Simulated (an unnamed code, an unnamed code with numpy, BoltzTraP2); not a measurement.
# Strain and the band edges of Ag3SF (invented, antiperovskite type), part 2 of 2

What does a small strain do to the gap and valleys of Ag3SF (invented, antiperovskite type)? The cell was relaxed beforehand at this level; its volume lies 52.8 % under that of the starting entry.

unnamed code; DFT PBEsol, scalar-relativistic, plane waves, PAW.

So far. Step 6 (Strained cell: along z, +0.5 %): At this level the gap is 1.57 eV on the k-mesh of the self-consistent run, which can miss the band edges. Step 7 (Strained cell: along z, -0.5 %): The run ends at a pressure of 0.32 GPa.

## Step 8: Strained cell: shear along [111], +0.5 %

A shear along [111] gives the trigonal potential and C44.

The cell differs from the one that the last finished run ended in (c 4.631 → 4.655 Å, α 90.0 → 89.4°, β 90.0 → 89.4°, γ 90.0 → 89.4°).

input.yaml reads:

```yaml
crystal:
  lattice:
    - [4.6544384453, 0.0232721922, 0.0232721922]
    - [0.0232721922, 4.6544384453, 0.0232721922]
    - [0.0232721922, 0.0232721922, 4.6544384453]
  atoms:
    - { symbol: F, position: [0.0, 0.0, 0.0] }
    - { symbol: S, position: [0.5, 0.5, 0.5] }
    - { symbol: Ag, position: [0.5, 0.5, 0.0] }
    - { symbol: Ag, position: [0.5, 0.0, 0.5] }
    - { symbol: Ag, position: [0.0, 0.5, 0.5] }
kpoints:
  mp_grid: { grid: [6, 6, 6] }
hamiltonian:
  xc: pbesol
scf:
  occupations: { method: gaussian, width: 0.01 }
  n_extra_bands: 8
output:
  forces: true
  stress: true
  eigenvalues: true
  eigenstates:
    kpoints: [[0.0, 0.0, 0.0], [0.0, 0.5, 0.5], [0.5, 0.0, 0.5], [0.5, 0.5, 0.0]]
  write_potential: true
  volumetric_format: npy
```

Launch:

```console
dft run input.yaml --threads 4 --pin off --max-ram 9216MiB --backend cpu --events-out ev --progress --plain --runs-dir out
```

Numbers of over 12 decimals in the logs are rounded to 6 here.

The log of the run:

```text
[...]
Crystal: 5 atoms, lattice volume = 100.825 Å³
Basis set: ecut = 420 eV, 1959 PW (Γ), exchange–correlation on 64×64×64 points (8 copies of the dense FFT grid, shifted against one another)
Bands: 43, of which v1, the nominal top of the filled ones, is band 35 counted from 1 (34 counted from 0)
Symmetry: 12 space group operations
[...]
k-points: 32 of 216
[...]
k-point 0: bands = [... 31 lower, 5.7633, 7.2148, 7.2148, 7.2175, 9.6314, 11.7584, 11.7584, 15.6484, ... 4 higher]
  k-point 1: bands = [... 31 lower, 5.7830, 7.2181, 7.2526, 7.2563, 10.0255, 11.8216, 11.9285, 15.5895, ... 4 higher]
  k-point 2: bands = [... 31 lower, 6.1849, 7.2170, 7.3216, 7.3297, 10.3869, 11.9766, 12.7650, 15.2468, ... 4 higher]
  k-point 31: bands = [... 31 lower, 6.8167, 7.9488, 8.0181, 8.0181, 11.2963, 11.4061, 11.4061, 15.7411, ... 4 higher]
[key lines of the parts left out:]
SCF converged after 8 iterations
Free energy (F): -24250.197279 eV
Fermi energy:    8.836156 eV
P = ⅓ Tr σ = -0.0036 GPa (-0.036 kbar)
```

The job ended after 2.4 s (4 threads of Intel Xeon Platinum 8259CL at 2.50GHz (Skylake/Cascade Lake), shared host; peak memory 0.53 GiB; 8.4 s of CPU time).

From the run's Fermi level; bands 1 to 35 are filled. Levels at the listed points:

```tsv
k1	k2	k3	band 33 (eV)	band 34 (eV)	band 35 (eV)	band 36 (eV)	band 37 (eV)	band 38 (eV)
0	0	0	-1.621	-1.621	-1.619	0.7952	2.922	2.922
0	0.5	0.5	-1.355	-0.8088	-0.7953	1.648	1.781	5.595
0.5	0	0.5	-1.355	-0.8088	-0.7953	1.648	1.781	5.595
0.5	0.5	0	-1.355	-0.8088	-0.7953	1.648	1.781	5.595
```

The run ends at a pressure of 0.00 GPa.

## Step 9: Strained cell: shear along [111], -0.5 %

The opposite sign, so that central differences cancel the even orders.

The cell differs from the one that the last finished run ended in (α 89.4 → 90.6°, β 89.4 → 90.6°, γ 89.4 → 90.6°).

input.yaml, as its differences from that of step 8:

```diff
@@ -2,5 +2,5 @@
   lattice:
-    - [4.6544384453, 0.0232721922, 0.0232721922]
-    - [0.0232721922, 4.6544384453, 0.0232721922]
-    - [0.0232721922, 0.0232721922, 4.6544384453]
+    - [4.6544384453, -0.0232721922, -0.0232721922]
+    - [-0.0232721922, 4.6544384453, -0.0232721922]
+    - [-0.0232721922, -0.0232721922, 4.6544384453]
   atoms:
```

The log of the run:

```text
[...]
Crystal: 5 atoms, lattice volume = 100.825 Å³
Basis set: ecut = 420 eV, 1959 PW (Γ), exchange–correlation on 64×64×64 points (8 copies of the dense FFT grid, shifted against one another)
Bands: 43, of which v1, the nominal top of the filled ones, is band 35 counted from 1 (34 counted from 0)
Symmetry: 12 space group operations
[...]
k-points: 32 of 216
[...]
k-point 0: bands = [... 31 lower, 5.7633, 7.2149, 7.2161, 7.2161, 9.6314, 11.7584, 11.7584, 15.7083, ... 4 higher]
  k-point 1: bands = [... 31 lower, 5.7817, 7.2182, 7.2531, 7.2559, 10.0255, 11.8216, 11.9286, 15.6100, ... 4 higher]
  k-point 2: bands = [... 31 lower, 6.1850, 7.2170, 7.3220, 7.3294, 10.3869, 11.9766, 12.7650, 15.2446, ... 4 higher]
  k-point 31: bands = [... 31 lower, 6.8155, 7.9724, 7.9724, 8.0403, 11.3323, 11.3323, 11.4438, 15.7717, ... 4 higher]
[key lines of the parts left out:]
SCF converged after 8 iterations
Free energy (F): -24250.197302 eV
Fermi energy:    8.836362 eV
P = ⅓ Tr σ = -0.0037 GPa (-0.037 kbar)
```

Wall time 2.4 s (4 threads); peak memory 0.53 GiB.

From the run's Fermi level; bands 1 to 35 are filled. Levels at the listed points:

```tsv
k1	k2	k3	band 33 (eV)	band 34 (eV)	band 35 (eV)	band 36 (eV)	band 37 (eV)	band 38 (eV)
0	0	0	-1.621	-1.62	-1.62	0.795	2.922	2.922
0	0.5	0.5	-1.355	-0.8093	-0.7951	1.648	1.781	5.595
0.5	0	0.5	-1.355	-0.8093	-0.7951	1.648	1.781	5.595
0.5	0.5	0	-1.355	-0.8093	-0.7951	1.648	1.781	5.595
```

The run ends at a pressure of 0.00 GPa.

## Step 10: Deformation potentials

Levels of different cells share no zero. Differences between bands need none; single edges are taken against the potential at the nuclei and a deep semicore band.

This step: DFT PBEsol, scalar-relativistic, plane waves, PAW (unnamed code with numpy post-processing).

Numbers from this step:

- bulk modulus: 62.1 GPa
- conduction volume potential: -7.39 eV, from the deepest semicore band
- valence volume potential: -2.489 eV, from the deepest semicore band
- C11: 142 GPa
- C12: 22 GPa
- C44: -6.2 GPa
- effective acoustic potentials: 7.39 eV, electrons, as the scattering model takes them: the volume part, with a shear part where a uniaxial potential or b and d were obtained; below cubic symmetry the r.m.s. over the strain directions that were run, each counted once
- volume deformation potential of the gap: -4.901 eV, dE_gap/dlnV
- pressure coefficient of the gap: 79 meV/GPa

Central differences at +-0.005; hydro per unit volume strain; trig: xy = yz = xz; mean over a degenerate set; potential at the nuclei: smooth potential under a Gaussian of 0.2 Å, mean over atoms; neither reference gives absolute potentials. Deformation, by row:

```tsv
strain	band	point	kx (Å⁻¹)	ky (Å⁻¹)	kz (Å⁻¹)	dE/d(strain), from the electrostatic potential at the nuclei (eV)	the same from the deepest semicore band (eV)	lowest branch less the mean (eV)	highest branch less the mean (eV)
hydro	conduction	Γ	0	0	0	-7.264	-7.39	-	-
hydro	valence	M	0	-0.675	-0.675	-2.363	-2.489	0	0
zz	conduction	Γ	0	0	0	-7.259	-8.668	-	-
zz	valence	M	0	-0.675	-0.675	-2.371	-3.781	-1.385	1.385
zz	valence	M	-0.675	-0.675	0	-2.363	-3.773	0	0
trig	conduction	Γ	0	0	0	0	0	-	-
trig	valence	M	0	-0.675	-0.675	-0.004	-0.003	-1.386	1.386
```

One per cent more volume, by uniform scaling, moves the gap of 1.60 eV by -49 meV.

## Step 11: Results

| Property | Result |
| --- | --- |
| bulk modulus | 62.1 GPa |
| conduction volume potential | -7.39 eV, from the deepest semicore band |
| valence volume potential | -2.489 eV, from the deepest semicore band |
| C11 | 142 GPa |
| C12 | 22 GPa |
| C44 | -6.2 GPa |
| effective acoustic potentials | 7.39 eV, electrons, as the scattering model takes them: the volume part, with a shear part where a uniaxial potential or b and d were obtained; below cubic symmetry the r.m.s. over the strain directions that were run, each counted once |
| volume deformation potential of the gap | -4.901 eV, dE_gap/dlnV |
| pressure coefficient of the gap | 79 meV/GPa |

In words: The gap changes by -4.90 eV per unit of uniform volume strain, and by 79 meV per GPa of hydrostatic pressure. Uniform shrinking of the cell opens the gap. Differences between bands need no reference. Shifts of a single edge depend on the reference, and neither one used here is absolute. Spin–orbit coupling is left out, which can shift and split bands of the heavier elements. The structure was built on a prototype and is not known to exist; its stability against other structures was not tested. A zone-centre mode is imaginary: this structure is unstable and would distort. An elastic constant combination is negative: this structure is mechanically unstable. Heavy hole masses rest on level differences of a few meV, which the changing plane-wave count disturbs at this cutoff; they can be off by a quarter.

[Launcher and loader lines and one remark on files are left out of these logs.]

[Logs are printed without paths, hosts, clocks, repeated set-up lines and the standing remarks that a program may print on its own settings, such as how far it seeks lower states.]

[Hosts, paths, dates, database ids (printed as entryN), source tags and the programs' standing remarks are cut or masked in the printed files.]
